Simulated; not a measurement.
# Is TaGaB in the AlB2 type a stable metal?

Question: is the lattice of TaGaB in the AlB2 type stable, and if so, what are its coupling constant and resistivity?

Calculated with an electronic-structure code; DFT PBE, scalar-relativistic, plane waves, PAW; PAW set soft_1.

The structure was built from a prototype and need not be the compound's stable phase.

## Step 1: Set-up

The structure is hexagonal, space group P-6m2 (No. 187). Conventional cell: a = 3.664 Å, b = 3.664 Å, c = 3.847 Å, α = 90.00°, β = 90.00°, γ = 120.00°. Nearest to Ta lie 6 Ga at 2.86 Å and 6 B at 2.86 Å. Nearest to B lie 3 Ga at 2.12 Å and 6 Ta at 2.86 Å. Nearest to Ga lie 3 B at 2.12 Å and 6 Ta at 2.86 Å. Farther neighbours are not listed.

## Step 2: Rough relaxation

Large forces or a large pressure at the start call for a first relaxation with loose thresholds.

Input file input.yaml:

```yaml
crystal:
  lattice:
    - [3.6641, 0.0, 0.0]
    - [-1.83205, 3.1732, 0.0]
    - [0.0, 0.0, 3.8473]
  atoms:
    - { symbol: Ta, position: [0.0, 0.0, 0.0] }
    - { symbol: B, position: [0.33333333, 0.66666667, 0.5] }
    - { symbol: Ga, position: [0.66666667, 0.33333333, 0.5] }
kpoints:
  mp_grid: { grid: [6, 6, 6] }
hamiltonian:
  xc: pbe
  pseudopotentials: { kind: paw, paw: { folder: soft_1 } }
scf:
  occupations: { method: gaussian, width: 0.1 }
output:
  forces: true
  stress: true
  eigenvalues: true
relax:
  adjacent_minimum: "off"
  f_tol: 0.05
  max_steps: 80
  cell: { stress_tol: 0.5 }
```

Started as:

```sh
> dft run input.yaml --threads 4 --pin off --max-ram 12288MiB --backend cpu --events-out ev --progress --plain --runs-dir out
```

Numbers of over 12 decimals in the logs are rounded to 6 here.

The program printed:

```text
The last accepted step is kept in <dir> (removed where the run ends without a failure and the disk answers)
Engine: dft, aarch64-unknown-linux-gnu
Pseudopotentials: kind: paw
Pseudopotential: Ta, paw, valence charge 13, recommended cutoff 420 eV (normal), soft_1/Ta.paw
Pseudopotential: B, paw, valence charge 3, recommended cutoff 420 eV (normal), soft_1/B.paw
Pseudopotential: Ga, paw, valence charge 13, recommended cutoff 420 eV (normal), soft_1/Ga.paw
Functional definition: PBE
  parameter kappa = 0.804
  parameter beta = 0.066725
  exchange = pbe_x(kappa = kappa, mu = beta*pi^2/3)
  correlation = pbe_c(beta = beta)
Crystal: 3 atoms, lattice volume = 44.732 Å³
Basis set: ecut = 420 eV, 877 PW (Γ), exchange–correlation on 50×50×54 points (8 copies of the dense FFT grid, shifted against one another)
Bands: 19, of which v1, the nominal top of the filled ones, is band 15 counted from 1 (14 counted from 0)
Symmetry: 12 space group operations
Space group: P-6m2 (ITA 187), of the structure as read, at distance tolerance 3.5e-5 Å
k-points: 28 of 216 (time reversal used)
Non-local potential: Ta, projectors of the file, l = 0: 3, l = 1: 2, l = 2: 2, l = 3: 1
Non-local potential: B, projectors of the file, l = 0: 2, l = 1: 2, l = 2: 1
Non-local potential: Ga, projectors of the file, l = 0: 2, l = 1: 2, l = 2: 3, l = 3: 1
PAW form: soft (Blöchl's): semilocal exchange-correlation on the pseudo side does not see the compensation charge
PAW one-centre angular grid: Ta, 590 points (default); XC on 64 Gauss nodes
PAW one-centre angular grid: B, 110 points (default); XC on 64 Gauss nodes
PAW one-centre angular grid: Ga, 590 points (default); XC on 64 Gauss nodes
Initial density: superposition of atomic densities (chi_scale 0.1, normalization cell, long waves kept (reshape's long-wave potential 0.00 eV rms))
Initial wavefunctions: pseudopotential atomic-orbital guess
Functional: x = pbe(κ = 0.804, μ = 0.219515), c = pbe(β = 0.066725)
SCF iter   1: F=—  HF=-13871.534524 eV  |F-HF|=—  |Δ(HF+E_count)|=         —  Δρ=5.48e-2  dr2=2.38e0  ethr=3.10e-3  ⟨swp⟩=5.0  Hψ=2122  notcnv=0
preconditioner: auto → none  [metal: Δε(μ)=0.057 eV  Ē_g=11.022 eV  σ=0.100 eV  W_gap=0.31  n_scr=8 (ndim 8)  ℏωp=25.4 eV  f_vac=0.000  D(μ)=3.66/eV (n_scr^D=52)  sad-step TF]
SCF iter   2: F=—  HF=-13871.200886 eV  |F-HF|=—  |Δ(HF+E_count)|=   3.34e-1  Δρ=3.79e-2  dr2=1.13e0  ethr=3.10e-3  ⟨swp⟩=2.0  Hψ=1167  notcnv=0  defer=9
SCF iter   3: F=—  HF=-13871.041117 eV  |F-HF|=—  |Δ(HF+E_count)|=   1.60e-1  Δρ=1.37e-2  dr2=6.71e-2  ethr=3.10e-3  ⟨swp⟩=2.0  Hψ=934  notcnv=0  defer=9
SCF iter   4: F=—  HF=-13870.993120 eV  |F-HF|=—  |Δ(HF+E_count)|=   4.80e-2  Δρ=2.48e-3  dr2=1.10e-3  ethr=2.31e-4  ⟨swp⟩=2.1  Hψ=1170  notcnv=0  defer=8
SCF iter   5: F=—  HF=-13870.994413 eV  |F-HF|=—  |Δ(HF+E_count)|=   1.29e-3  Δρ=5.37e-4  dr2=1.07e-4  ethr=3.80e-6  ⟨swp⟩=2.0  Hψ=816  notcnv=0  defer=8
SCF iter   6: F=—  HF=-13870.994406 eV  |F-HF|=—  |Δ(HF+E_count)|=   7.27e-6  Δρ=1.05e-4  dr2=6.40e-6  ethr=3.69e-7  ⟨swp⟩=2.0  Hψ=886  notcnv=0  defer=8
SCF iter   7: F=—  HF=-13870.994419 eV  |F-HF|=—  |Δ(HF+E_count)|=   1.33e-5  Δρ=1.44e-5  dr2=1.42e-7  ethr=2.21e-8  ⟨swp⟩=2.2  Hψ=733  notcnv=0  defer=8
SCF iter   8: F=-13870.994419 eV  HF=-13870.994419 eV  |F-HF|=1.49e-9  |Δ(HF+E_count)|=   2.30e-8  Δρ=3.39e-6  dr2=4.15e-9  ethr=3.45e-10  ⟨swp⟩=5.4  Hψ=1920  notcnv=0
SCF 1 converged in 8 iterations: F = -13870.994419 eV  dr2 = 4.15e-9
  greatest PAW one-centre occupation: 0.999 electrons in one spin orbital (limit 2), on the Ta atom at site 0 (counted from 0), in its partial waves of l = 0
relax step   1: F+E_penalty+E_count = -13870.99441898 eV  Δ(F+E_penalty+E_count) = +0.000e0 eV  max|allowed force component| = 9.977e-17 eV/Å  Δτ_max = 0.0000 Å  P = -20.151 GPa  Ω = 44.732 Å³  (8 SCF iters, dr2 threshold 1.00e-7 eV, accepted)
Crystal: 3 atoms, lattice volume = 40.884 Å³
Basis set: ecut = 420 eV, 769 PW (Γ), exchange–correlation on 50×50×54 points (8 copies of the dense FFT grid, shifted against one another)
Initial density: handed on by an earlier stage of this run
Initial wavefunctions: those handed on with the density
iter 1 solved again at ethr=6.97e-5 eV; its pass at ethr=3.10e-3 eV (dr2=2.02e-2 eV) is discarded
SCF iter   1: F=—  HF=-13871.430810 eV  |F-HF|=—  |Δ(HF+E_count)|=         —  Δρ=5.81e-3  dr2=2.05e-2  ethr=6.97e-5  ⟨swp⟩=1.8  Hψ=3120  notcnv=0
preconditioner: auto → none  [metal: Δε(μ)=0.084 eV  Ē_g=12.227 eV  σ=0.100 eV  W_gap=0.42  n_scr=8 (ndim 8)  ℏωp=26.6 eV  f_vac=0.000  D(μ)=1.19/eV (n_scr^D=8)]
SCF iter   2: F=—  HF=-13871.425089 eV  |F-HF|=—  |Δ(HF+E_count)|=   5.72e-3  Δρ=1.88e-3  dr2=9.99e-4  ethr=6.97e-5  ⟨swp⟩=2.0  Hψ=906  notcnv=0
SCF iter   3: F=—  HF=-13871.424882 eV  |F-HF|=—  |Δ(HF+E_count)|=   2.07e-4  Δρ=8.06e-4  dr2=1.70e-4  ethr=3.44e-6  ⟨swp⟩=2.0  Hψ=814  notcnv=0
SCF iter   4: F=—  HF=-13871.424883 eV  |F-HF|=—  |Δ(HF+E_count)|=   1.05e-6  Δρ=3.30e-4  dr2=1.88e-5  ethr=5.85e-7  ⟨swp⟩=2.0  Hψ=813  notcnv=0
SCF iter   5: F=—  HF=-13871.424899 eV  |F-HF|=—  |Δ(HF+E_count)|=   1.61e-5  Δρ=4.61e-5  dr2=3.77e-7  ethr=6.48e-8  ⟨swp⟩=2.9  Hψ=901  notcnv=0
SCF iter   6: F=-13871.424900 eV  HF=-13871.424900 eV  |F-HF|=6.60e-9  |Δ(HF+E_count)|=   2.60e-7  Δρ=6.70e-6  dr2=1.25e-8  ethr=1.03e-9  ⟨swp⟩=5.4  Hψ=2402  notcnv=0
SCF 2 converged in 6 iterations: F = -13871.424900 eV  dr2 = 1.25e-8
relax step   2: F+E_penalty+E_count = -13871.42489961 eV  Δ(F+E_penalty+E_count) = -4.305e-1 eV  max|allowed force component| = 9.888e-17 eV/Å  Δτ_max = 0.0000 Å  P = -10.171 GPa  Ω = 40.884 Å³  energy of the carried Pulay correction = +1.615e-3 eV  (6 SCF iters, dr2 threshold 3.00e-7 eV, accepted)
Crystal: 3 atoms, lattice volume = 38.222 Å³
Basis set: ecut = 420 eV, 737 PW (Γ), exchange–correlation on 50×50×54 points (8 copies of the dense FFT grid, shifted against one another)
iter 1 solved again at ethr=4.01e-5 eV; its pass at ethr=3.10e-3 eV (dr2=1.16e-2 eV) is discarded
SCF iter   1: F=—  HF=-13871.573992 eV  |F-HF|=—  |Δ(HF+E_count)|=         —  Δρ=4.73e-3  dr2=1.16e-2  ethr=4.01e-5  ⟨swp⟩=2.0  Hψ=3653  notcnv=0
preconditioner: auto → none  [insulator: Δε(μ)=0.137 eV  Ē_g=12.680 eV  σ=0.100 eV  W_gap=0.63  n_scr=8 (ndim 8)  ℏωp=27.5 eV  f_vac=0.000  D(μ)=0.61/eV (n_scr^D=0)  ε∞_Penn≈5.7]
SCF iter   2: F=—  HF=-13871.569839 eV  |F-HF|=—  |Δ(HF+E_count)|=   4.15e-3  Δρ=1.54e-3  dr2=3.47e-4  ethr=4.01e-5  ⟨swp⟩=2.0  Hψ=850  notcnv=0
SCF iter   3: F=—  HF=-13871.569745 eV  |F-HF|=—  |Δ(HF+E_count)|=   9.40e-5  Δρ=6.27e-4  dr2=8.87e-5  ethr=1.20e-6  ⟨swp⟩=2.6  Hψ=1045  notcnv=0
SCF iter   4: F=—  HF=-13871.569747 eV  |F-HF|=—  |Δ(HF+E_count)|=   2.34e-6  Δρ=2.81e-4  dr2=9.51e-6  ethr=3.06e-7  ⟨swp⟩=2.0  Hψ=827  notcnv=0
iter 5 did not close the SCF: its close was put off for the readings that it lacked (scf_convergence_deferred on its scf_iter line)
SCF iter   5: F=-13871.569757 eV  HF=-13871.569756 eV  |F-HF|=1.94e-7  |Δ(HF+E_count)|=   9.47e-6  Δρ=4.17e-5  dr2=2.31e-7  ethr=3.28e-8  ⟨swp⟩=2.3  Hψ=866  notcnv=0
SCF iter   6: F=-13871.569757 eV  HF=-13871.569757 eV  |F-HF|=1.95e-9  |Δ(HF+E_count)|=   2.50e-7  Δρ=4.41e-6  dr2=4.48e-9  ethr=7.95e-10  ⟨swp⟩=4.5  Hψ=2878  notcnv=0
SCF 3 converged in 6 iterations: F = -13871.569757 eV  dr2 = 4.48e-9
relax step   3: F+E_penalty+E_count = -13871.56975670 eV  Δ(F+E_penalty+E_count) = -1.449e-1 eV  max|allowed force component| = 1.018e-16 eV/Å  Δτ_max = 0.0000 Å  P = +0.315 GPa  Ω = 38.222 Å³  energy of the carried Pulay correction = +2.828e-3 eV  (6 SCF iters, dr2 threshold 3.00e-7 eV, accepted)
[...]
relax step   4: F+E_penalty+E_count = -13871.57861798 eV  Δ(F+E_penalty+E_count) = -8.861e-3 eV  max|allowed force component| = 1.257e-16 eV/Å  Δτ_max = 0.0000 Å  P = +0.504 GPa  Ω = 38.093 Å³  energy of the carried Pulay correction = +2.898e-3 eV  (6 SCF iters, dr2 threshold 3.00e-7 eV, accepted)
[...]
relax step   5: F+E_penalty+E_count = -13871.57880123 eV  Δ(F+E_penalty+E_count) = -1.833e-4 eV  max|allowed force component| = 1.758e-16 eV/Å  Δτ_max = 0.0000 Å  P = -0.060 GPa  Ω = 38.209 Å³  energy of the carried Pulay correction = +2.844e-3 eV  (6 SCF iters, dr2 threshold 3.00e-7 eV, accepted)
Basis set: ecut = 420 eV, 743 PW (Γ), exchange–correlation on 50×50×48 points (8 copies of the dense FFT grid, shifted against one another)
Initial wavefunctions: pseudopotential atomic-orbital guess (no wavefunctions were taken with the density)
iter 1 solved again at ethr=2.81e-8 eV; its pass at ethr=3.10e-3 eV (dr2=8.15e-6 eV) is discarded
SCF iter   1: F=—  HF=-13871.576877 eV  |F-HF|=—  |Δ(HF+E_count)|=         —  Δρ=2.45e-4  dr2=5.06e-6  ethr=2.81e-8  ⟨swp⟩=3.2  Hψ=3829  notcnv=0
preconditioner: auto → none  [insulator: Δε(μ)=0.227 eV  Ē_g=12.783 eV  σ=0.100 eV  W_gap=0.57  n_scr=8 (ndim 8)  ℏωp=27.5 eV  f_vac=0.000  D(μ)=0.86/eV (n_scr^D=8)  ε∞_Penn≈5.6]
SCF iter   2: F=—  HF=-13871.576868 eV  |F-HF|=—  |Δ(HF+E_count)|=   8.29e-6  Δρ=1.69e-4  dr2=3.53e-6  ethr=1.75e-8  ⟨swp⟩=2.1  Hψ=693  notcnv=0
SCF iter   3: F=—  HF=-13871.576871 eV  |F-HF|=—  |Δ(HF+E_count)|=   2.95e-6  Δρ=4.67e-5  dr2=7.25e-7  ethr=1.22e-8  ⟨swp⟩=2.0  Hψ=826  notcnv=0
SCF iter   4: F=—  HF=-13871.576872 eV  |F-HF|=—  |Δ(HF+E_count)|=   7.73e-7  Δρ=6.64e-6  dr2=6.57e-9  ethr=2.50e-9  ⟨swp⟩=2.0  Hψ=827  notcnv=0
iter 5 did not close the SCF: its close was put off for the readings that it lacked (scf_convergence_deferred on its scf_iter line)
SCF iter   5: F=-13871.576872 eV  HF=-13871.576872 eV  |F-HF|=8.37e-11  |Δ(HF+E_count)|=   3.26e-9  Δρ=1.07e-6  dr2=1.43e-10  ethr=2.27e-11  ⟨swp⟩=3.0  Hψ=841  notcnv=0
SCF iter   6: F=-13871.576872 eV  HF=-13871.576872 eV  |F-HF|=3.64e-12  |Δ(HF+E_count)|=  1.06e-10  Δρ=1.47e-7  dr2=3.19e-12  ethr=1.00e-12  ⟨swp⟩=1.9  Hψ=1628  notcnv=0
SCF 6 converged in 6 iterations: F = -13871.576872 eV  dr2 = 3.19e-12
relax step   6: F+E_penalty+E_count = -13871.57687206 eV  Δ(F+E_penalty+E_count) = +1.929e-3 eV  max|allowed force component| = 2.012e-16 eV/Å  Δτ_max = 0.0000 Å  P = -0.096 GPa  Ω = 38.209 Å³  stress off target by 1.31e-1 GPa  SCF on the basis re-selected at this cell (its energy is not comparable with the rows above)  (6 SCF iters)
basis re-selected at this cell: Δ(F+E_penalty+E_count) = +1.929e-3 eV, ΔP = -0.036 GPa vs the last step (what re-selecting the basis moved, of the pressure what is left beyond the Pulay correction that the steps carried, after the strain that the cell walked since its last selection, with what the two solves' SCF thresholds leave and, on support functions, any second-order correction that the steps lacked; it is no measure of the basis error at this ecutwfc). The dense FFT grid was sized anew with the basis: this SCF ran on 25×25×24 points, the steps before it on 25×25×27, so part of this shift can come from that change (see relax.cell in the input reference). [rest of the remark cut]
SCF converged after 6 iterations
Free energy (F): -13871.576872 eV
Harris-Foulkes:  -13871.576872 eV  (|F-HF|=3.64e-12)
Internal energy: -13871.572573 eV  (E = F + TS)
E sigma→0 (E₀):  -13871.574723 eV
Entropy (-TS):   -0.004299 eV (-1.433 meV/atom)
Fermi energy:    17.161912 eV
--- Per-component energies (eV) ---
  E_band       = -75.540107
  E_kinetic    = 555.736969
  E_local      = -1764.638539  (includes V_loc(G=0)·N_el)
  E_nonlocal   = -95.727822
  E_hartree    = 1036.600101
  E_xc         = -418.523957
  E_vxc        = -329.996639  (∫ρ·V_xc dr)
  E_paw        = -10374.870662  (= ΣΔE_a)
  E_vpaw       = -514.114181  (= ΣTr[D̂ρ^β])
  E_aug_tail   = -0.000114  (compensation charges beyond the density's cutoff)
  E_ewald      = -2810.148549
  E_smearing   = -0.004299  (= −TS)
  E_closure    = 0.000000  (closes the sum)
  Σ components = -13871.576872   (vs F -13871.576872, Δ=0.00e0)
--- Forces (eV/Å), atoms counted from 1 ---
  atom   1  Ta     0.00000000    -0.00000000     0.00000000
  atom   2  B      0.00000000    -0.00000000     0.00000000
  atom   3  Ga     0.00000000     0.00000000     0.00000000
  max |Σ_I F_I| component: 2.84e-16 eV/Å
--- Stress (GPa, compression-positive) ---
       -0.078345      -0.000000      -0.000000
       -0.000000      -0.078345      -0.000000
       -0.000000      -0.000000      -0.131353
  P = ⅓ Tr σ = -0.0960 GPa (-0.960 kbar)
--- Band table (eV; the first three rows and the last of 28) ---
  k-point 0: bands = [... 11 lower, 13.1893, 13.8074, 15.3426, 17.8850, 17.8850, 18.3888, 19.4502, 19.4502]
  k-point 1: bands = [... 11 lower, 13.5203, 13.5203, 16.0207, 16.6453, 16.6453, 18.7162, 19.6626, 19.6626]
  k-point 2: bands = [... 11 lower, 14.4500, 14.4500, 15.4949, 15.4949, 17.5992, 18.0092, 18.0092, 19.4636]
  k-point 27: bands = [... 11 lower, 11.7595, 12.8432, 13.0130, 18.0677, 19.6868, 19.7234, 20.3407, 20.8899]
--- Relaxed structure (5 steps of the walk, 5 accepted, 1 SCFs on fresh bases) ---
  F+E_penalty+E_count = -13871.57687206 eV   max|allowed force component| = 2.012e-16 eV/Å   (the final SCF, on the basis selected at the relaxed cell)
  cell:  # Å, volume = 38.2088 Å³
    - [3.596770, 0, 0.0]
    - [-1.798385, 3.114894, 0.0]
    - [0.0, 0.0, 3.410419]
  atoms:
    - { symbol: Ta, position: [0, 0, 0.0] }
    - { symbol: B, position: [0.333333, 0.666667, 0.500000] }
    - { symbol: Ga, position: [0.666667, 0.333333, 0.500000] }
```

Run time: 4.1 s. Hardware: 4 threads of Arm Neoverse V2, shared host; peak memory 0.34 GiB.

Relaxation path:

| step | energy less that of the first step (eV) | largest force component (eV/Å) | pressure (GPa) | volume (Å³) |
| --- | --- | --- | --- | --- |
| 1 | 0.0000 | 0.0000 | -20.15 | 44.73 |
| 2 | -0.4305 | 0.0000 | -10.17 | 40.88 |
| 3 | -0.5753 | 0.0000 | 0.31 | 38.22 |
| 4 | -0.5842 | 0.0000 | 0.50 | 38.09 |
| 5 | -0.5844 | 0.0000 | -0.06 | 38.21 |
| 6* | -0.5825 | 0.0000 | -0.10 | 38.21 |

Relaxation steps marked * repeat the geometry before them on a plane-wave basis chosen anew for their cell, so energy and pressure can jump there.

Forces are held to the 12 operations that the run works with; a distortion that breaks them can't arise in this run.

| conventional cell, symmetrised | before | after | change |
| --- | --- | --- | --- |
| a (Å) | 3.664 | 3.597 | -1.8 % |
| b (Å) | 3.664 | 3.597 | -1.8 % |
| c (Å) | 3.847 | 3.410 | -11.4 % |
| volume (Å³/atom) | 14.91 | 12.74 | -14.6 % |

The relaxed structure:

```xyz
3
Lattice="3.5968 0.0000 0.0000 -1.7984 3.1149 0.0000 0.0000 0.0000 3.4104" Properties=species:S:1:pos:R:3 pbc="T T T"
Ta    0.0000    0.0000    0.0000
B     0.0000    2.0766    1.7052
Ga    1.7984    1.0383    1.7052
```

This step gave:

```
pressure          : -0.09601 GPa
volume per atom   : 12.74 Å³/atom
metallic on mesh  : yes
gap on the k-mesh : 0 eV
```

The largest force is now zero by symmetry and the largest stress component 0.13 GPa.

## Step 3: Relaxing cell and atoms

The structure is brought to rest under this functional.

input.yaml, the sections that differ from step 2:

```yaml
crystal:
  lattice:
    - [3.5967703483, 0.0, 0.0]
    - [-1.7983851741, 3.1148944932, 0.0]
    - [0.0, 0.0, 3.4104192566]
  atoms:
    - { symbol: Ta, position: [0.0, 0.0, 0.0] }
    - { symbol: B, position: [0.3333333333, 0.6666666667, 0.5] }
    - { symbol: Ga, position: [0.6666666667, 0.3333333333, 0.5] }
kpoints:
  mp_grid: { grid: [9, 9, 8] }
relax:
  adjacent_minimum: "off"
  f_tol: 0.005
  max_steps: 80
  cell: { stress_tol: 0.05 }
# hamiltonian, scf, output: as in step 2
```

The program printed:

```text
[the first part of the log is left out]
  E_vxc        = -330.030646  (∫ρ·V_xc dr)
  E_paw        = -10374.854906  (= ΣΔE_a)
  E_vpaw       = -514.079746  (= ΣTr[D̂ρ^β])
  E_aug_tail   = -0.000109  (compensation charges beyond the density's cutoff)
  E_ewald      = -2810.413119
  E_smearing   = -0.005065  (= −TS)
  E_closure    = 0.000000  (closes the sum)
  Σ components = -13871.577776   (vs F -13871.577776, Δ=0.00e0)
[...]
--- Stress (GPa, compression-positive) ---
       -0.002007      -0.000000      -0.000000
       -0.000000      -0.002007      -0.000000
       -0.000000       0.000000       0.001341
  P = ⅓ Tr σ = -0.0009 GPa (-0.009 kbar)
--- Band table (eV; the first three rows and the last of 60) ---
[...]
--- Relaxed structure (4 steps of the walk, 4 accepted, 1 SCFs on fresh bases) ---
[...]
cell:  # Å, volume = 38.1989 Å³
    - [3.592812, -2.883571725776923e-11, 0]
    - [-1.796406, 3.111466, 0]
    - [0, 0, 3.417053]
  atoms:
    - { symbol: Ta, position: [0, 0, 0] }
    - { symbol: B, position: [0.333333, 0.666667, 0.500000] }
    - { symbol: Ga, position: [0.666667, 0.333333, 0.500000] }
```

Run time: 5.1 s. Hardware: 4 threads; peak memory 0.38 GiB.

The steps of the relaxation:

| step | energy less that of the first step (eV) | largest force component (eV/Å) | pressure (GPa) | volume (Å³) |
| --- | --- | --- | --- | --- |
| 1 | 0.0000 | 0.0000 | -0.11 | 38.21 |
| 2 | -0.0001 | 0.0000 | -0.22 | 38.24 |
| 3 | -0.0002 | 0.0000 | -0.05 | 38.21 |
| 4 | -0.0002 | 0.0000 | 0.00 | 38.20 |
| 5 | -0.0002 | 0.0000 | 0.00 | 38.20 |

The log counts 1 steps on a newly chosen plane-wave basis, not all of them marked here; energy and pressure can jump at such steps.

| conventional cell, symmetrised | before | after | change |
| --- | --- | --- | --- |
| a (Å) | 3.597 | 3.593 | -0.1 % |
| b (Å) | 3.597 | 3.593 | -0.1 % |
| c (Å) | 3.410 | 3.417 | +0.2 % |
| volume (Å³/atom) | 12.74 | 12.73 | -0.0 % |

The relaxed structure:

```
Ta B Ga
1.0
     3.59281    0.00000    0.00000
    -1.79641    3.11147    0.00000
     0.00000    0.00000    3.41705
Ta B Ga
1 1 1
Direct
  0.00000 0.00000 0.00000
  0.33333 0.66667 0.50000
  0.66667 0.33333 0.50000
```

This step gave:

```
pressure        : -8.91e-4 GPa
volume per atom : 12.73 Å³/atom
```

The largest force is now zero by symmetry and the largest stress component 0.0020 GPa.

## Step 4: Relaxing tightly for phonons

No force is left; the cell is relaxed once more with another smearing and tight thresholds.

input.yaml, the sections that differ from step 3:

```yaml
crystal:
  lattice:
    - [3.5928116869, 0.0, 0.0]
    - [-1.7964058434, 3.1114661919, 0.0]
    - [0.0, 0.0, 3.4170533385]
  atoms:
    - { symbol: Ta, position: [0.0, 0.0, 0.0] }
    - { symbol: B, position: [0.3333333333, 0.6666666667, 0.5] }
    - { symbol: Ga, position: [0.6666666667, 0.3333333333, 0.5] }
scf:
  occupations: { method: methfessel_paxton, width: 0.2 }
relax:
  adjacent_minimum: "off"
  f_tol: 0.001
  max_steps: 60
  cell: { stress_tol: 0.01 }
# kpoints, hamiltonian, output: as in step 3
```

The program printed:

```text
[the first part of the log is left out]
  E_vxc        = -330.032934  (∫ρ·V_xc dr)
  E_paw        = -10374.855342  (= ΣΔE_a)
  E_vpaw       = -514.080968  (= ΣTr[D̂ρ^β])
  E_aug_tail   = -0.000109  (compensation charges beyond the density's cutoff)
  E_ewald      = -2810.439920
  E_smearing   = 0.002209  (= −TS)
  E_closure    = 0.000000  (closes the sum)
  Σ components = -13871.574069   (vs F -13871.574069, Δ=0.00e0)
[...]
--- Stress (GPa, compression-positive) ---
       -0.005780      -0.000000       0.000000
       -0.000000      -0.005780       0.000000
        0.000000      -0.000000      -0.003883
  P = ⅓ Tr σ = -0.0051 GPa (-0.051 kbar)
--- Band table (eV; the first three rows and the last of 60) ---
[...]
--- Relaxed structure (3 steps of the walk, 3 accepted, 1 SCFs on fresh bases) ---
[...]
cell:  # Å, volume = 38.1980 Å³
    - [3.592238, -2.8862859833729993e-11, 0]
    - [-1.796119, 3.110969, 0]
    - [0, 0, 3.418058]
  atoms:
    - { symbol: Ta, position: [0, 0, 0] }
    - { symbol: B, position: [0.333333, 0.666667, 0.500000] }
    - { symbol: Ga, position: [0.666667, 0.333333, 0.500000] }
```

Run time: 3.8 s. Hardware: 4 threads; peak memory 0.38 GiB.

Little changed from the start: no atom moved by 0.005 Å and no cell edge by 0.1 %.

Numbers from this step:

```yaml
pressure: -0.005147 GPa
```

The largest force is now zero by symmetry and the largest stress component 0.0058 GPa, small enough for phonons.

[end of part 1 of 3]

[Logs are printed without paths, hosts, clocks, repeated set-up lines and the standing remarks that a program may print on its own settings, such as how far it seeks lower states.]

[Hosts, paths, dates, database ids (printed as entryN), source tags and the programs' standing remarks are cut or masked in the printed files.]
